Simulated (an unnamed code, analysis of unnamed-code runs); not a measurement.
## V_H under the (100) surface of MgH2: energy against depth

Question: does neutral V_H prefer the (100) surface of MgH2 or the inside, and by how much? The same defect is put at one site in each of several layers from the top towards the middle of one slab. Model: a cell of 108 host atoms with 1 H taken out.

Calculated with the unnamed code; plane-wave PAW DFT, PBEsol; a slab with vacuum, neutral defects.

## 1. Set-up

The cell holds 107 atoms: 36 Mg and 71 H. Its edges and angles: a = 8.978 Å, b = 8.953 Å, c = 26.000 Å, α = 90.0°, β = 90.0°, γ = 90.0°. It derives from MgH2 (space group P4_2/mnm), repeated 3×2×1. Vacuum lies along c. Nearest the centre at fractional (0.500, 0.423, 0.755): Mg24 at 1.88 Å, Mg59 at 1.88 Å, H71 at 2.46 Å, H15 at 2.93 Å, H51 at 2.94 Å, H16 at 2.99 Å, H87 at 2.99 Å, H53 at 3.40 Å.

The cell's shortest repeat is 9.0 Å.

## 2. The clean slab

The slab is cut stoichiometric, symmetric and without a dipole, at the in-plane lattice of the database's bulk structure, and all its atoms relax. Miller indices refer to pymatgen's conventional standard cell, whose axes can be ordered otherwise than in the space-group symbol.

The input, slab/input.yaml:

```yaml
crystal:
  lattice:
    - [0.0, 2.992537, 0.0]
    - [-4.476694, 0.0, 0.0]
    - [0.0, 0.0, 26.0]
  atoms:
    - { symbol: Mg, position: [0.5, 0.5, 0.2847743] }
    - { symbol: Mg, position: [1.0, 0.0, 0.3708646] }
    - { symbol: Mg, position: [0.5, 0.5, 0.4569549] }
    - { symbol: Mg, position: [1.0, 0.0, 0.5430451] }
    - { symbol: Mg, position: [0.5, 0.5, 0.6291354] }
    - { symbol: Mg, position: [1.0, 0.0, 0.7152257] }
    - { symbol: H, position: [1.0, 0.695572, 0.318448] }
    - { symbol: H, position: [0.5, 0.804428, 0.4045383] }
    - { symbol: H, position: [1.0, 0.304428, 0.2511006] }
    - { symbol: H, position: [0.5, 0.195572, 0.3371909] }
    - { symbol: H, position: [1.0, 0.695572, 0.4906286] }
    - { symbol: H, position: [0.5, 0.804428, 0.5767188] }
    - { symbol: H, position: [1.0, 0.304428, 0.4232812] }
    - { symbol: H, position: [0.5, 0.195572, 0.5093714] }
    - { symbol: H, position: [1.0, 0.695572, 0.6628091] }
    - { symbol: H, position: [0.5, 0.804428, 0.7488994] }
    - { symbol: H, position: [1.0, 0.304428, 0.5954617] }
    - { symbol: H, position: [0.5, 0.195572, 0.681552] }
basis:
  ecutwfc: 420
  xc_grid: 2
hamiltonian:
  xc: pbesol
kpoints:
  mp_grid: { grid: [3, 2, 1] }
scf:
  occupations: { method: fermi_dirac, width: 0.01 }
  max_iter: 100
relax:
  f_tol: 0.01
  max_steps: 100
  random_displacement: { amplitude: 0.03, seed: 8578 }
output:
  forces: true
  eigenvalues: true
```

Run with:

```bash
$ dft run input.yaml --threads 4 --pin off --max-ram 15073MiB --backend cpu --events-out ev --progress --plain --runs-dir out
```

Numbers of over 12 decimals in the logs are rounded to 6 here.

The program printed:

```text
[... repeated set-up lines and file paths are left out, and long positions are rounded to six places ...]
The last accepted step is kept in <dir> (removed where the run ends without a failure and the disk answers)
Engine: dft, aarch64-unknown-linux-gnu
Pseudopotentials: kind: paw
Pseudopotential: Mg, paw, valence charge 10, recommended cutoff 420 eV (normal), Mg.paw
Pseudopotential: H, paw, valence charge 1, recommended cutoff 420 eV (normal), H.paw
Functional definition: PBEsol
  exchange = pbesol_x
  correlation = pbesol_c
Crystal: 18 atoms, lattice volume = 348.313 Å³
Basis set: ecut = 420 eV, 6727 PW (Γ), exchange–correlation on 48×60×360 points (8 copies of the dense FFT grid, shifted against one another)
Bands: 54, of which v1, the nominal top of the filled ones, is band 36 counted from 1 (35 counted from 0)
Symmetry: 1 space group operations
k-points: 4 of 6 (time reversal used)
Non-local potential: Mg, projectors of the file, l = 0: 3, l = 1: 2, l = 2: 1
Non-local potential: H, projectors of the file, l = 0: 2, l = 1: 1
PAW form: soft (Blöchl's): semilocal exchange-correlation on the pseudo side does not see the compensation charge
PAW frozen core: Mg, regenerated for the run's functional, and the local potential with it (the file was generated under x = pbe(κ = 0.804, μ = 0.219515), c = pbe(β = 0.066725))
PAW one-centre angular grid: Mg, 110 points (default); XC on 64 Gauss nodes
PAW one-centre angular grid: H, 110 points (default); XC on 64 Gauss nodes
Initial density: superposition of atomic densities (neutral atoms: chi_scale 0, normalization atom), corrected by the library's trained network
Initial wavefunctions: pseudopotential atomic-orbital guess
Functional: x = pbesol(κ = 0.804, μ = 0.123457), c = pbesol(β = 0.046)
SCF iter   1: F=—  HF=-11661.963123 eV  |F-HF|=—  |Δ(HF+E_count)|=         —  Δρ=4.71e-3  dr2=5.90e-2  ethr=1.77e-3  ⟨swp⟩=7.8  Hψ=1021  notcnv=0  defer=14
preconditioner: auto → Resta (q_TF=auto, 2.098 Å⁻¹)  ε∞=2.2  [insulator: Δε(μ)=3.657 eV  Ē_g=9.023 eV  σ=0.010 eV  W_gap=1.00  n_scr=42 (ndim 8)  ℏωp=9.7 eV  f_vac=0.440  D(μ)=0.00/eV (n_scr^D=0)  ε∞_Penn≈2.2  vacuum switching on, ρ_ref=5.9e-3 e/Å³]
SCF iter   2: F=—  HF=-11661.948481 eV  |F-HF|=—  |Δ(HF+E_count)|=   1.46e-2  Δρ=2.07e-3  dr2=1.18e-2  ethr=8.19e-5  ⟨swp⟩=2.0  Hψ=304  notcnv=0  defer=53
SCF iter   3: F=—  HF=-11661.945955 eV  |F-HF|=—  |Δ(HF+E_count)|=   2.53e-3  Δρ=1.92e-4  dr2=5.30e-4  ethr=1.64e-5  ⟨swp⟩=2.5  Hψ=235  notcnv=0  defer=53
SCF iter   4: F=—  HF=-11661.945942 eV  |F-HF|=—  |Δ(HF+E_count)|=   1.31e-5  Δρ=8.85e-5  dr2=2.98e-5  ethr=7.36e-7  ⟨swp⟩=2.0  Hψ=234  notcnv=0  defer=53
iter 5 did not close the SCF: its close was put off for the readings that it lacked (scf_convergence_deferred on its scf_iter line)
[...]
SCF converged after 2 iterations
Free energy (F): -11662.151388 eV
Harris-Foulkes:  -11662.151388 eV  (|F-HF|=1.41e-8)
Internal energy: -11662.151388 eV  (E = F + TS)
E sigma→0 (E₀):  -11662.151388 eV
Fermi energy:    0.070333 eV
--- Per-component energies (eV) ---
  E_band       = -2526.813543
  E_kinetic    = 618.829462
  E_local      = -45793.858617  (includes V_loc(G=0)·N_el)
  E_nonlocal   = 591.519946
  E_hartree    = 21292.178173
  E_xc         = -278.795386
  E_vxc        = -362.229492  (∫ρ·V_xc dr)
  E_paw        = -1691.748382  (= ΣΔE_a)
  E_vpaw       = -165.423873  (= ΣTr[D̂ρ^β])
  E_aug_tail   = -0.014988  (compensation charges beyond the density's cutoff)
  E_ewald      = 13599.385231
  E_core_change = 0.353174  (= ΣΔE_core)
  E_smearing   = -0.000000  (= −TS)
  E_closure    = -0.000000  (closes the sum)
  Σ components = -11662.151388   (vs F -11662.151388, Δ=0.00e0)
--- Forces (eV/Å), atoms counted from 1 ---
  atom   1  Mg    -0.00183846     0.00002476    -0.00371605
  atom   2  Mg     0.00413854     0.00009481    -0.00484234
  atom   3  Mg     0.00146476     0.00007173    -0.00848288
  atom   4  Mg     0.00072361     0.00008690     0.00899870
  atom   5  Mg     0.00385265     0.00010539     0.00519381
  atom   6  Mg    -0.00154147     0.00014125     0.00372964
  atom   7  H     -0.00725555    -0.00000468     0.00469868
  atom   8  H     -0.00735806     0.00008497     0.00454745
[...]
atom  15  H      0.00933765    -0.00016574    -0.00438236
  atom  16  H     -0.00131519    -0.00016985    -0.00227232
  atom  17  H     -0.00632626     0.00019912    -0.00481550
  atom  18  H     -0.00825562    -0.00021429    -0.00587156
  max |Σ_I F_I| component: 1.06e-4 eV/Å
--- Band table (eV) ---
  k-point 0: bands = ["-75.4225", "-75.4223", "-75.3248", "-75.3243", [... 46 left out ...] "7.3625", "7.6909", "8.5396", "8.7084"]
  k-point 1: bands = ["-75.4225", "-75.4223", "-75.3246", "-75.3245", [... 46 left out ...] "8.0095", "8.0099", "8.1916", "8.1918"]
  [... further k-points left out ...]
--- Relaxed structure (7 steps of the walk, 7 accepted, 0 SCFs on fresh bases) ---
  F+E_penalty+E_count = -11662.15138776 eV   max|allowed force component| = 9.344e-3 eV/Å
  atoms:
    - { symbol: Mg, position: [0.501451, 0.470878, 0.283237] }
    - { symbol: Mg, position: [1.001411, -0.007163, 0.370946] }
    - { symbol: Mg, position: [0.501449, 0.493217, 0.457060] }
    - { symbol: Mg, position: [1.001482, -0.006802, 0.543232] }
    - { symbol: Mg, position: [0.501514, 0.492773, 0.629353] }
    - { symbol: Mg, position: [1.001592, -0.029303, 0.717065] }
    - { symbol: H, position: [1.001432, 0.710210, 0.315517] }
    - { symbol: H, position: [0.501415, 0.802809, 0.405052] }
    - { symbol: H, position: [1.001460, 0.345543, 0.244819] }
    - { symbol: H, position: [0.501414, 0.199787, 0.338752] }
    - { symbol: H, position: [1.001457, 0.684664, 0.491464] }
    - { symbol: H, position: [0.501495, 0.802842, 0.577519] }
    - { symbol: H, position: [1.001451, 0.302735, 0.422791] }
    - { symbol: H, position: [0.501481, 0.184675, 0.508827] }
    - { symbol: H, position: [1.001549, 0.699777, 0.661529] }
    - { symbol: H, position: [0.501605, 0.845141, 0.755465] }
    - { symbol: H, position: [1.001493, 0.302897, 0.595234] }
    - { symbol: H, position: [0.501592, 0.210123, 0.684804] }
```

Wall time 13 s (4 threads of Arm Neoverse V1, shared host); peak memory 0.59 GiB; 41 s of CPU time.

Relaxation path:

| step | energy less that of the first step (eV) | largest force component (eV/Å) |
| --- | --- | --- |
| 1 | 0.0000 | 0.5770 |
| 2 | -0.1697 | 0.3823 |
| 3 | -0.1843 | 0.3502 |
| 4 | -0.2042 | 0.0400 |
| 5 | -0.2042 | 0.0403 |
| 6 | -0.2054 | 0.0093 |
| 7 | -0.2054 | 0.0093 |

The atoms that moved most (Å, from the sites as typed, ahead of the random displacement, the mean shift of all atoms taken out):

| atom | dx | dy | dz | length |
| --- | --- | --- | --- | --- |
| H9 | -0.183 | 0.000 | -0.167 | 0.248 |
| H16 | -0.181 | 0.000 | 0.167 | 0.246 |
| Mg6 | 0.132 | 0.000 | 0.044 | 0.139 |
| Mg1 | 0.132 | 0.000 | -0.044 | 0.139 |
| H18 | -0.064 | 0.000 | 0.081 | 0.103 |
| H7 | -0.064 | 0.000 | -0.080 | 0.103 |
| H11 | 0.050 | 0.000 | 0.018 | 0.053 |
| H14 | 0.050 | 0.000 | -0.018 | 0.053 |

The relaxed structure:

```xyz
18
Lattice="0.0000 2.9925 0.0000 -4.4767 0.0000 0.0000 0.0000 0.0000 26.0000" Properties=species:S:1:pos:R:3
Mg   -2.1080    1.5006    7.3642
Mg    0.0321    2.9968    9.6446
Mg   -2.2080    1.5006   11.8836
Mg    0.0305    2.9970   14.1240
Mg   -2.2060    1.5008   16.3632
Mg    0.1312    2.9973   18.6437
H    -3.1794    2.9968    8.2034
H    -3.5939    1.5005   10.5314
H    -1.5469    2.9969    6.3653
H    -0.8944    1.5005    8.8076
H    -3.0650    2.9969   12.7781
H    -3.5941    1.5007   15.0155
H    -1.3553    2.9969   10.9926
H    -0.8267    1.5007   13.2295
H    -3.1327    2.9972   17.1998
H    -3.7834    1.5011   19.6421
H    -1.3560    2.9970   15.4761
H    -0.9407    1.5010   17.8049
```

With the common shift taken out, atoms move by up to 0.25 Å from the bulk-cut sites, and by up to 0.17 Å along the normal.

On a dense mesh the slab's energy differs by 7 meV an atom, so the sampling is kept; the layers are compared at one sampling, where most of this error should cancel, which was not tested.

## 3. Does the supercell reconstruct?

The clean supercell is relaxed from displaced atoms, since a reconstruction that only the larger cell allows would otherwise be counted to the defect.

The input, pristine.relax/input.yaml:

```yaml
crystal:
  lattice:
    - [0.0, 8.977611, 0.0]
    - [-8.953388, 0.0, 0.0]
    - [0.0, 0.0, 26.0]
  atoms:
    - { symbol: Mg, position: [0.16715049, 0.23543886, 0.28323681] }
    - { symbol: Mg, position: [0.33380351, -0.00358127, 0.37094644] }
    - { symbol: Mg, position: [0.16714969, 0.24660872, 0.45705998] }
    - { symbol: Mg, position: [0.33382736, -0.00340101, 0.54323216] }
[... 98 atom lines left out ...]
    - { symbol: H, position: [1.00048354, 0.65136763, 0.42279072] }
    - { symbol: H, position: [0.83382702, 0.59233752, 0.50882674] }
    - { symbol: H, position: [1.00051626, 0.84988842, 0.66152917] }
    - { symbol: H, position: [0.83386838, 0.92257071, 0.75546494] }
    - { symbol: H, position: [1.00049782, 0.65144859, 0.59523352] }
    - { symbol: H, position: [0.83386401, 0.60506142, 0.68480428] }
basis:
  ecutwfc: 420
  xc_grid: 2
hamiltonian:
  xc: pbesol
kpoints:
  mp_grid: { grid: [1, 1, 1] }
scf:
  occupations: { method: fermi_dirac, width: 0.01 }
  max_iter: 100
output:
  forces: true
relax:
  f_tol: 0.015
  max_steps: 80
  random_displacement: { amplitude: 0.05, seed: 8587 }
```

The program printed:

```text
[...]
Crystal: 108 atoms, lattice volume = 2089.881 Å³
Basis set: ecut = 420 eV, 40773 PW (Γ), exchange–correlation on 128×120×360 points (8 copies of the dense FFT grid, shifted against one another)
Bands: 324, of which v1, the nominal top of the filled ones, is band 216 counted from 1 (215 counted from 0)
Symmetry: 1 space group operations
k-points: 1
[...]
SCF iter   1: F=—  HF=-69972.318863 eV  |F-HF|=—  |Δ(HF+E_count)|=         —  Δρ=4.73e-3  dr2=3.49e-1  ethr=1.77e-3  ⟨swp⟩=9.0  Hψ=1595  notcnv=0  defer=49
[...]
SCF iter   6: F=-69972.214719 eV  HF=-69972.214719 eV  |F-HF|=1.01e-7  |Δ(HF+E_count)|=   1.16e-5  Δρ=2.93e-6  dr2=4.07e-7  ethr=1.30e-9  ⟨swp⟩=4.0  Hψ=831  notcnv=0
SCF 1 converged in 6 iterations: F = -69972.214719 eV  dr2 = 4.07e-7
[...]
- { symbol: H, position: [0.334074, 0.354624, 0.316058] }
    - { symbol: H, position: [0.167515, 0.402158, 0.405631] }
    - { symbol: H, position: [0.333973, 0.173210, 0.245100] }
    - { symbol: H, position: [0.167477, 0.098913, 0.338855] }
    - { symbol: H, position: [0.334179, 0.341174, 0.491736] }
    - { symbol: H, position: [0.167519, 0.401563, 0.577712] }
    - { symbol: H, position: [0.334220, 0.151697, 0.422704] }
    - { symbol: H, position: [0.167490, 0.091267, 0.508669] }
[...]
- { symbol: Mg, position: [0.167493, 0.734995, 0.283559] }
    - { symbol: Mg, position: [0.334184, 0.496126, 0.371280] }
[...]
- { symbol: Mg, position: [0.834155, 0.746195, 0.457156] }
    - { symbol: Mg, position: [1.000869, 0.495972, 0.543238] }
    - { symbol: Mg, position: [0.834240, 0.745866, 0.629113] }
    - { symbol: Mg, position: [1.000552, 0.485284, 0.716834] }
[...]
- { symbol: H, position: [1.000973, 0.848751, 0.661425] }
    - { symbol: H, position: [0.834598, 0.922262, 0.755228] }
    - { symbol: H, position: [1.000834, 0.651957, 0.594758] }
    - { symbol: H, position: [0.834033, 0.604481, 0.684393] }
[key lines of the parts left out:]
SCF converged after 6 iterations
Free energy (F): -69972.909324 eV
Fermi energy:    0.064955 eV
```

The job ended after 40 s (4 threads; peak memory 2 GiB; 2.5 min of CPU time).

Atoms end at most 0.02 Å from the small cell's positions, so the small cell's structure is at least a local minimum.

(Part 1 of 3 ends here.)

[Logs are printed without paths, hosts, clocks, repeated set-up lines and the standing remarks that a program may print on its own settings, such as how far it seeks lower states.]

[Hosts, paths, dates, database ids (printed as entryN), source tags and the programs' standing remarks are cut or masked in the printed files.]

[Maps of the electrostatic potential energy from the unnamed code leave out the sawtooth potential of an applied field or a dipole correction, so their vacuum need not be flat.]
